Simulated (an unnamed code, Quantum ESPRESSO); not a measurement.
# Work function of Os(0001), 6 layers, part 2 of 5

Aim: the work function of each face of Os(0001), 6 layers, and how it moves with functional, pseudopotentials and boundary condition.

Quantum ESPRESSO 7.5; plane-wave DFT, PBE, GBRV ultrasoft pseudopotentials; geometry and cross-check by the unnamed code with PAW datasets.

So far. Step 2 (Geometry from the unnamed code): The relaxation lowers the energy by 10 meV an atom. Held were the atoms numbered 3 and 4; the forces quoted are those on the free ones.

### Step 3. Self-consistent run

One self-consistent run gives the Fermi level and the density from which pp.x builds the potential.

Level of this step: plane-wave DFT, PBE, GBRV ultrasoft pseudopotentials (Quantum ESPRESSO 7.5).

The input, scf.in:

```
&control
  prefix = 'scf'
  outdir = './out'
  pseudo_dir = './pseudo'
  calculation = 'scf'
  tprnfor = .true.
/
&system
  ibrav = 0
  nat = 6
  ntyp = 1
  ecutwfc = 40
  ecutrho = 200
  occupations = 'smearing'
  smearing = 'mv'
  degauss = 0.02
/
&electrons
  conv_thr = 1e-07
  mixing_beta = 0.4
  electron_maxstep = 120
  mixing_mode = 'local-TF'
/
ATOMIC_SPECIES
  Os  190.2300  os_pbe_v1.2.uspp.F.UPF
CELL_PARAMETERS angstrom
  2.74000000001769 0.00000000000000 0.00000000000000
  1.37000000000884 2.37290960638468 0.00000000000000
  0.00000000000000 0.00000000000000 26.81615000000000
ATOMIC_POSITIONS crystal
  Os  0.666666666667 0.666666666667 0.300047949197
  Os  -0.000000000000 0.000000000000 0.378286811617
  Os  0.666666666667 0.666666666667 0.459665537400
  Os  0.000000000000 0.000000000000 0.540334462600
  Os  0.666666666667 0.666666666667 0.621713237434
  Os  -0.000000000000 -0.000000000000 0.699951963902
K_POINTS automatic
  12 12 1 0 0 0
```

Run with:

```bash
> OMP_NUM_THREADS=1 mpirun -n 4 pw.x -nk 4 -in scf.in > scf.out
```

What it wrote:

```text
Program PWSCF v.7.5 starts
[citation notice left out]

     Parallel version (MPI & OpenMP), running on       4 processor cores
     Number of MPI processes:                 4
     Threads/MPI process:                     1

     MPI processes distributed on     1 nodes
[...]
Current dimensions of program PWSCF are:
     Max number of different atomic species (ntypx) = 10
     Max number of k-points (npk) =  40000
     Max angular momentum in pseudopotentials (lmaxx) =  4
     Message from routine setup:
     using ibrav=0 with symmetry is DISCOURAGED, use correct ibrav instead

     K-points division:     npool     =       4
     Subspace diagonalization in iterative solution of the eigenvalue problem:
     a serial algorithm will be used

     G-vector sticks info
     --------------------
     sticks:   dense  smooth     PW     G-vecs:    dense   smooth      PW
     Sum         367     301     91                56263    40357    7467

     Using Slab Decomposition

     bravais-lattice index     =            0
     lattice parameter (alat)  =       5.1778  a.u.
     unit-cell volume          =    1176.5890 (a.u.)^3
     number of atoms/cell      =            6
     number of atomic types    =            1
     number of electrons       =        96.00
     number of Kohn-Sham states=           58
     kinetic-energy cutoff     =      40.0000  Ry
     charge density cutoff     =     200.0000  Ry
     scf convergence threshold =      1.0E-07
     mixing beta               =       0.4000
     number of iterations used =            8  local-TF  mixing
     Exchange-correlation= SLA  PW   PBE  PBE
                           (   1   4   3   4   0   0   0)

     celldm(1)=   5.177850  celldm(2)=   0.000000  celldm(3)=   0.000000
     celldm(4)=   0.000000  celldm(5)=   0.000000  celldm(6)=   0.000000

     crystal axes: (cart. coord. in units of alat)
               a(1) = (   1.000000   0.000000   0.000000 )
               a(2) = (   0.500000   0.866025   0.000000 )
               a(3) = (   0.000000   0.000000   9.786916 )

     reciprocal axes: (cart. coord. in units 2 pi/alat)
               b(1) = (  1.000000 -0.577350  0.000000 )
               b(2) = (  0.000000  1.154701  0.000000 )
               b(3) = (  0.000000  0.000000  0.102177 )

     PseudoPot. # 1 for Os read from file:
     ./pseudo/os_pbe_v1.2.uspp.F.UPF
     Pseudo is Ultrasoft + core correction, Zval = 16.0
     Generated by new atomic code, or converted to UPF format
     Using radial grid of  983 points,  8 beta functions with:
                l(1) =   0
                l(2) =   0
                l(3) =   1
                l(4) =   1
                l(5) =   2
                l(6) =   2
                l(7) =   3
                l(8) =   3
     Q(r) pseudized with  8 coefficients,  rinner =    1.150   1.150   1.150
                                                       1.150   1.150   1.150
                                                       1.150

     atomic species   valence    mass     pseudopotential
     Os               16.00   190.23000     Os( 1.00)

     12 Sym. Ops., with inversion, found ( 6 have fractional translation)

   Cartesian axes

     site n.     atom                  positions (alat units)
         1        Os     tau(   1) = (   1.0000000   0.5773503   2.9365441  )
         2        Os     tau(   2) = (   0.0000000   0.0000000   3.7022613  )
         3        Os     tau(   3) = (   1.0000000   0.5773503   4.4987080  )
         4        Os     tau(   4) = (   0.0000000   0.0000000   5.2882080  )
         5        Os     tau(   5) = (   1.0000000   0.5773503   6.0846553  )
         6        Os     tau(   6) = (   0.0000000   0.0000000   6.8503711  )

     number of k points=    19  Marzari-Vanderbilt smearing, width (Ry)=  0.0200
                       cart. coord. in units 2pi/alat
        k(    1) = (   0.0000000   0.0000000   0.0000000), wk =   0.0138889
        k(    2) = (   0.0000000   0.0962250   0.0000000), wk =   0.0833333
        k(    3) = (   0.0000000   0.1924501   0.0000000), wk =   0.0833333
        k(    4) = (   0.0000000   0.2886751   0.0000000), wk =   0.0833333
        k(    5) = (   0.0000000   0.3849002   0.0000000), wk =   0.0833333
        k(    6) = (   0.0000000   0.4811252   0.0000000), wk =   0.0833333
        k(    7) = (   0.0000000  -0.5773503   0.0000000), wk =   0.0416667
        k(    8) = (   0.0833333   0.1443376   0.0000000), wk =   0.0833333
        k(    9) = (   0.0833333   0.2405626   0.0000000), wk =   0.1666667
        k(   10) = (   0.0833333   0.3367877   0.0000000), wk =   0.1666667
[...]
k(   19) = (   0.3333333  -0.5773503   0.0000000), wk =   0.0277778

     Dense  grid:    56263 G-vectors     FFT dimensions: (  24,  24, 240)

     Smooth grid:    40357 G-vectors     FFT dimensions: (  24,  24, 216)

     Initial potential from superposition of free atoms

     starting charge      92.9998, renormalised to      96.0000

     negative rho (up, down):  7.622E-01 0.000E+00
     Starting wfcs are   78 randomized atomic wfcs

     Self-consistent Calculation

     iteration #  1     ecut=    40.00 Ry     beta= 0.40
     Davidson diagonalization with overlap
     ethr =  1.00E-02,  avg # of iterations =  2.0

     negative rho (up, down):  7.569E-01 0.000E+00

     total energy              =   -1191.50399921 Ry
     estimated scf accuracy    <       1.22758470 Ry

     iteration #  2     ecut=    40.00 Ry     beta= 0.40
[...]
negative rho (up, down):  7.517E-01 0.000E+00

[...]
total energy              =   -1191.10682046 Ry
     estimated scf accuracy    <       0.62185946 Ry

     iteration #  3     ecut=    40.00 Ry     beta= 0.40
[...]
negative rho (up, down):  7.570E-01 0.000E+00

[...]
total energy              =   -1191.28642010 Ry
     estimated scf accuracy    <       0.05698453 Ry

     iteration #  4     ecut=    40.00 Ry     beta= 0.40
[...]
negative rho (up, down):  7.600E-01 0.000E+00

[...]
total energy              =   -1191.29887768 Ry
     estimated scf accuracy    <       0.00565101 Ry

     iteration #  5     ecut=    40.00 Ry     beta= 0.40
[...]
negative rho (up, down):  7.626E-01 0.000E+00

[...]
total energy              =   -1191.30033518 Ry
     estimated scf accuracy    <       0.00198370 Ry

     iteration #  6     ecut=    40.00 Ry     beta= 0.40
[...]
negative rho (up, down):  7.618E-01 0.000E+00

[...]
total energy              =   -1191.30071940 Ry
     estimated scf accuracy    <       0.00071781 Ry

     iteration #  7     ecut=    40.00 Ry     beta= 0.40
[...]
negative rho (up, down):  7.589E-01 0.000E+00

[...]
total energy              =   -1191.29973772 Ry
     estimated scf accuracy    <       0.00169549 Ry

     iteration #  8     ecut=    40.00 Ry     beta= 0.40
[...]
negative rho (up, down):  7.546E-01 0.000E+00

[...]
total energy              =   -1191.29983017 Ry
     estimated scf accuracy    <       0.00020782 Ry

     iteration #  9     ecut=    40.00 Ry     beta= 0.40
[...]
negative rho (up, down):  7.536E-01 0.000E+00

[...]
total energy              =   -1191.29983168 Ry
     estimated scf accuracy    <       0.00006188 Ry

     iteration # 10     ecut=    40.00 Ry     beta= 0.40
[...]
negative rho (up, down):  7.521E-01 0.000E+00

[...]
total energy              =   -1191.29981979 Ry
     estimated scf accuracy    <       0.00001413 Ry

     iteration # 11     ecut=    40.00 Ry     beta= 0.40
[...]
negative rho (up, down):  7.520E-01 0.000E+00

[...]
total energy              =   -1191.29981960 Ry
     estimated scf accuracy    <       0.00000295 Ry

     iteration # 12     ecut=    40.00 Ry     beta= 0.40
[...]
negative rho (up, down):  7.521E-01 0.000E+00

[...]
total energy              =   -1191.29982018 Ry
     estimated scf accuracy    <       0.00000021 Ry

     iteration # 13     ecut=    40.00 Ry     beta= 0.40
[...]
negative rho (up, down):  7.522E-01 0.000E+00

[...]
total energy              =   -1191.29982017 Ry
     estimated scf accuracy    <       0.00000010 Ry

     iteration # 14     ecut=    40.00 Ry     beta= 0.40
[...]
negative rho (up, down):  7.521E-01 0.000E+00

[...]
End of self-consistent calculation

          k = 0.0000 0.0000 0.0000 (  4999 PWs)   bands (ev):

   -76.8586 -76.8577 -76.6772 -76.6215 -76.3692 -76.3689 -36.6512 -36.5301
   -36.1838 -35.8617 -35.8617 -35.8584 -35.8584 -35.8013 -35.6862 -35.6862
   -35.6065 -35.6017 -35.6017 -35.5358 -35.3212 -35.3212 -35.3209 -35.3209
    -0.6727   0.1065   1.2552   2.1493   2.3987   2.4506   6.6108   6.6332
     6.6332   6.7067   6.7497   6.7497   6.8294   6.8294   7.1839   7.2275
     7.2275   7.2965   7.6325   7.6325   7.7258   7.7258   8.1391   8.8588
     8.8588   9.6118   9.6118   9.8084  10.3158  10.5237  10.5237  11.3363
    11.3363  11.6877

          k = 0.0000 0.0962 0.0000 (  4985 PWs)   bands (ev):

   -76.8545 -76.8537 -76.6728 -76.6187 -76.3657 -76.3653 -36.6311 -36.5179
   -36.1909 -35.9375 -35.9006 -35.8754 -35.8716 -35.8034 -35.7035 -35.6994
   -35.6681 -35.6105 -35.5876 -35.5469 -35.3665 -35.3652 -35.3323 -35.3320
    -0.3970   0.3720   1.5155   2.4140   2.6630   2.7204   6.1366   6.3421
     6.4108   6.4871   6.7678   6.8327   6.9412   7.0112   7.0444   7.0516
     7.4043   7.4373   7.5324   7.6773   7.7970   7.9238   8.1643   8.6667
     8.7744   9.2124   9.4758   9.5366   9.7975  10.4563  10.6448  11.3193
    11.6432  11.7425

          k = 0.0000 0.1925 0.0000 (  5003 PWs)   bands (ev):

   -76.8432 -76.8426 -76.6608 -76.6114 -76.3560 -76.3557 -36.5751 -36.4874
   -36.2337 -36.0935 -36.0007 -35.9126 -35.9074 -35.8984 -35.7832 -35.7347
   -35.7075 -35.6352 -35.6006 -35.5872 -35.4810 -35.4730 -35.3624 -35.3621
     0.3682   1.0876   2.1829   3.0779   3.3319   3.4076   5.4315   5.7081
     5.8688   5.9840   6.1329   6.7068   6.7550   6.9464   7.3438   7.3729
     7.4537   7.6552   7.7010   7.8183   7.9180   8.1688   8.2619   8.4954
     8.6631   8.9592   9.2948   9.5279   9.9581  10.3487  10.9822  11.2715
    11.8477  12.0465

          k = 0.0000 0.2887 0.0000 (  5031 PWs)   bands (ev):

   -76.8278 -76.8273 -76.6438 -76.6019 -76.3428 -76.3425 -36.4973 -36.4593
   -36.3495 -36.2853 -36.1257 -36.0374 -35.9629 -35.9557 -35.8891 -35.7817
   -35.7276 -35.6798 -35.6729 -35.6699 -35.5729 -35.5640 -35.4034 -35.4030
     1.4049   1.9564   2.8197   3.5667   3.8070   3.9423   4.9812   5.0129
     5.5533   5.6431   5.7021   6.4113   6.5770   6.8209   7.3414   7.4858
     7.5804   7.6244   7.7291   7.9522   8.0355   8.5602   9.0414   9.2411
     9.3743   9.6243   9.7973  10.0711  10.3444  10.4859  11.2580  11.4863
    11.9395  12.2678

          k = 0.0000 0.3849 0.0000 (  5055 PWs)   bands (ev):

   -76.8123 -76.8120 -76.6258 -76.5933 -76.3296 -76.3292 -36.5134 -36.4743
   -36.4665 -36.4143 -36.2547 -36.1541 -36.0128 -36.0035 -35.9529 -35.8327
   -35.8277 -35.7820 -35.7137 -35.7053 -35.6116 -35.6082 -35.4440 -35.4437
     2.2537   2.4472   2.9354   3.3722   3.6328   3.7785   4.4985   4.7932
     5.1947   5.3135   5.6834   6.9881   7.0856   7.1771   7.2698   7.4534
     7.6677   7.7970   8.3324   8.4971   8.5132   9.3896  10.2177  10.3833
    10.4242  10.4611  10.8143  10.9445  11.0938  11.2268  11.4688  12.0624
    12.0864  12.4296

          k = 0.0000 0.4811 0.0000 (  5053 PWs)   bands (ev):

   -76.8010 -76.8008 -76.6114 -76.5883 -76.3199 -76.3195 -36.6299 -36.5991
   -36.5298 -36.4266 -36.2902 -36.2230 -36.0489 -36.0381 -35.9996 -35.8960
   -35.8609 -35.8186 -35.7596 -35.7316 -35.6328 -35.6317 -35.4736 -35.4732
     2.4630   2.4810   2.8369   3.0301   3.3381   3.5370   4.3408   4.5890
     4.8017   5.1116   5.7416   6.7341   7.0609   7.2895   7.7101   7.8800
     8.3322   8.3623   8.7425   9.7484   9.7897  10.1552  11.0431  11.4047
    11.5549  11.5793  11.6876  11.9855  12.0234  12.1833  12.3562  12.4053
    12.6019  12.9489

[...]
the Fermi energy is    10.0106 ev

!    total energy              =   -1191.29982022 Ry
     estimated scf accuracy    <          8.4E-09 Ry
     smearing contrib. (-TS)   =       0.00058689 Ry
     internal energy E=F+TS    =   -1191.30040712 Ry

     The total energy is F=E-TS. E is the sum of the following terms:
     one-electron contribution =  -11617.84963561 Ry
     hartree contribution      =    5821.49201307 Ry
     xc contribution           =    -224.63718091 Ry
     ewald contribution        =    4829.69439633 Ry

     convergence has been achieved in  14 iterations

     negative rho (up, down):  7.521E-01 0.000E+00

     Forces acting on atoms (cartesian axes, Ry/au):

     atom    1 type  1   force =     0.00000000    0.00000000    0.00145057
     atom    2 type  1   force =     0.00000000    0.00000000    0.00007674
     atom    3 type  1   force =     0.00000000   -0.00000000   -0.02524804
     atom    4 type  1   force =     0.00000000    0.00000000    0.02524804
     atom    5 type  1   force =     0.00000000    0.00000000   -0.00007674
     atom    6 type  1   force =    -0.00000000   -0.00000000   -0.00145057

     Total force =     0.035765     Total SCF correction =     0.000243

[...]
=------------------------------------------------------------------------------=
   JOB DONE.
=------------------------------------------------------------------------------=
```

This step gave:

- free energy: -16208.4598 eV
- Fermi energy: 10.01 eV

The run needed 14 iterations to bring the estimated error under 1e-07 Ry; the largest force on any atom, held or free, is 0.65 eV/Å.

### Step 4. Potential by pp.x

The vacuum level is read from the electrostatic potential (plot_num = 11), averaged over planes.

The input, pot.in:

```
&inputpp
  prefix = 'scf'
  outdir = './out'
  filplot = 'pot.dat'
  plot_num = 11
/
```

Run with:

```bash
> OMP_NUM_THREADS=1 mpirun -n 4 pp.x -in pot.in > pot.out
```

What it wrote:

```text
[banner, memory and clock lines left out]
Program POST-PROC v.7.5 starts

          URL

     ./out/scf.save/

     IMPORTANT: XC functional enforced from input :
     Exchange-correlation= PBE
                           (   1   4   3   4   0   0   0)
     Any further DFT definition will be discarded
     Please, verify this is what you really want

     negative rho (up, down):  7.521E-01 0.000E+00

     Calling punch_plot, plot_num =  11
     Writing data to file  pot.dat
     Message from routine chdens:
     namelist plot not found or invalid, exiting
```

Numbers from this step:

* work function of the upper face: 5.326 eV
* slope of the potential above: 4.10e-4 eV/Å
* upper vacuum line continued to the top atoms, over the Fermi level: 5.324 eV
* work function of the lower face: 5.327 eV
* slope of the potential below: -8.70e-5 eV/Å
* lower vacuum line continued to the bottom atoms, over the Fermi level: 5.327 eV

The potential energy, planar mean oscillates, so the rows of the table below give means over windows of 1.12 Å about each position, cut where the curve ends. Its maxima inside the range that stand out by 2 % of the span (Å: eV): 8.0: -10.6, 9.1: -3.62, 10.2: -11.3, 11.3: -2.87, 12.3: -11.1, 13.4: -2.99, 14.5: -11.1, 15.5: -2.87, 16.6: -11.3, 17.8: -3.63, 18.8: -10.6. Its minima: 7.6: -13.7, 8.5: -14.1, 9.7: -14.6, 10.5: -14.4, 12.0: -14.2, 12.7: -14.4, 14.1: -14.4, 14.9: -14.3, 16.3: -14.4, 17.1: -14.6, 18.3: -14.1, 19.2: -13.7.

Electrostatic potential energy of an electron; zero at the Fermi level. Potential energy, planar mean against z; means over each step:

```csv
z (Å),"potential energy, planar mean (eV)"
0.56,5.33
1.68,5.33
2.80,5.33
3.92,5.32
5.04,5.28
6.16,4.47
7.28,-6.07
8.40,-10.9
9.52,-9.52
10.64,-10.2
11.76,-9.54
12.88,-9.70
14.00,-10.2
15.12,-9.08
16.24,-10.7
17.36,-9.13
18.48,-11.4
19.60,-5.19
20.72,4.59
21.84,5.29
22.96,5.32
24.08,5.33
25.20,5.33
26.32,5.33
```

Electrostatic potential energy in the ca plane at fractional y = 0.000, with atoms of Os within 0.2 Å of it. With pseudopotentials it is smooth inside the atoms' cores, unlike the true potential.

Ten even steps from '0' (-39 eV) to '9' (6 eV), each cell a mean:
```
88884087048888874087058888872286068999999999
77786200168777786100268767775110479999999999
54578655688644688655687644677645789999999999
21478877887522578877887512578878899999999999
33578766787533578766787533678767899999999999
66777401478766787401478766776201589999999999
88885055058877885054058877873163168999999999
88884199247888873299148888871599058999999999
```
Columns run along c (16.0 Å, from fractional 0.29 to 0.89 of the cell; values clipped at the 3rd and 97th percentile), rows up along a (2.7 Å). Atoms in or near the plane, at fractional coordinates: Os at (0.38, 0.00), Os at (0.54, 0.00), Os at (0.70, 0.00).

The vacuum is flat to 0.4 meV/Å, so its level is well defined. Inside the slab the curve depends on the local part of the pseudopotentials; only the vacuum level has a meaning of its own.

### Step 5. Planar and running averages

average.x takes the planar mean and smooths it over a window of one repeat.

The input, avg.in:

```
1
pot.dat
1.0
496
3
4.0879122446
```

Run with:

```bash
> OMP_NUM_THREADS=1 average.x < avg.in > avg.out
```

What it wrote:

```text
[banner, memory and clock lines left out]
Program AVERAGE v.7.5 starts

          URL

     Reading header from file  pot.dat
     Reading data from file  pot.dat
     Output written to file avg.dat

[...]
```

This step gave:

```
average.x's running mean inside the slab, on the run's own zero                  : 0.1492 eV
mean potential by an exact Fourier window inside the slab, on the run's own zero : 0.1480 eV
```

The potential energy (planar mean) oscillates, so the rows of the table below give means over windows of 1.08 Å about each position, cut where the curve ends. Its maxima inside the range that stand out by 2 % of the span (Å: eV): 8.1: -10.6, 9.1: -3.66, 10.1: -11.3, 11.2: -2.78, 12.3: -11.1, 13.4: -2.99, 14.5: -11.1, 15.6: -2.78, 16.7: -11.2, 17.7: -3.56, 18.8: -10.6. Its minima: 7.6: -13.8, 8.4: -14.1, 9.7: -14.6, 10.5: -14.5, 11.9: -14.3, 12.8: -14.4, 14.1: -14.3, 14.9: -14.3, 16.3: -14.5, 17.1: -14.6, 18.3: -14.1, 19.2: -13.8.

Electrostatic potential energy of an electron; zero at the Fermi level; window 2.1632 Å. The potential energy by z; means over each step:

```csv
z (Å),planar mean (eV),running mean (eV)
0.54,5.33,5.33
1.62,5.33,5.33
2.70,5.33,5.33
3.78,5.33,5.32
4.86,5.30,5.24
5.94,4.85,3.95
7.02,-2.14,-3.01
8.10,-12.5,-9.20
9.18,-7.73,-10.2
10.26,-12.9,-10.0
11.34,-6.76,-9.79
12.42,-12.8,-9.85
13.50,-6.98,-9.89
14.58,-12.8,-9.83
15.66,-6.70,-9.81
16.74,-13.1,-10.1
17.82,-7.70,-10.2
18.90,-12.2,-8.62
19.98,0.528,-1.53
21.06,5.03,4.46
22.14,5.31,5.27
23.22,5.33,5.32
24.30,5.33,5.33
25.38,5.33,5.33
26.46,5.33,5.33
```

Where the running mean is not flat inside, average.x's window, rounded to the grid, doesn't match the spacings there.

(Continued in part 3 of 5.)

[Logs are printed without paths, hosts, clocks, repeated set-up lines and the standing remarks that a program may print on its own settings, such as how far it seeks lower states.]

[Hosts, paths, dates, database ids (printed as entryN), source tags and the programs' standing remarks are cut or masked in the printed files.]

[Maps of the electrostatic potential energy from the unnamed code leave out the sawtooth potential of an applied field or a dipole correction, so their vacuum need not be flat; planar profiles and work functions include it.]
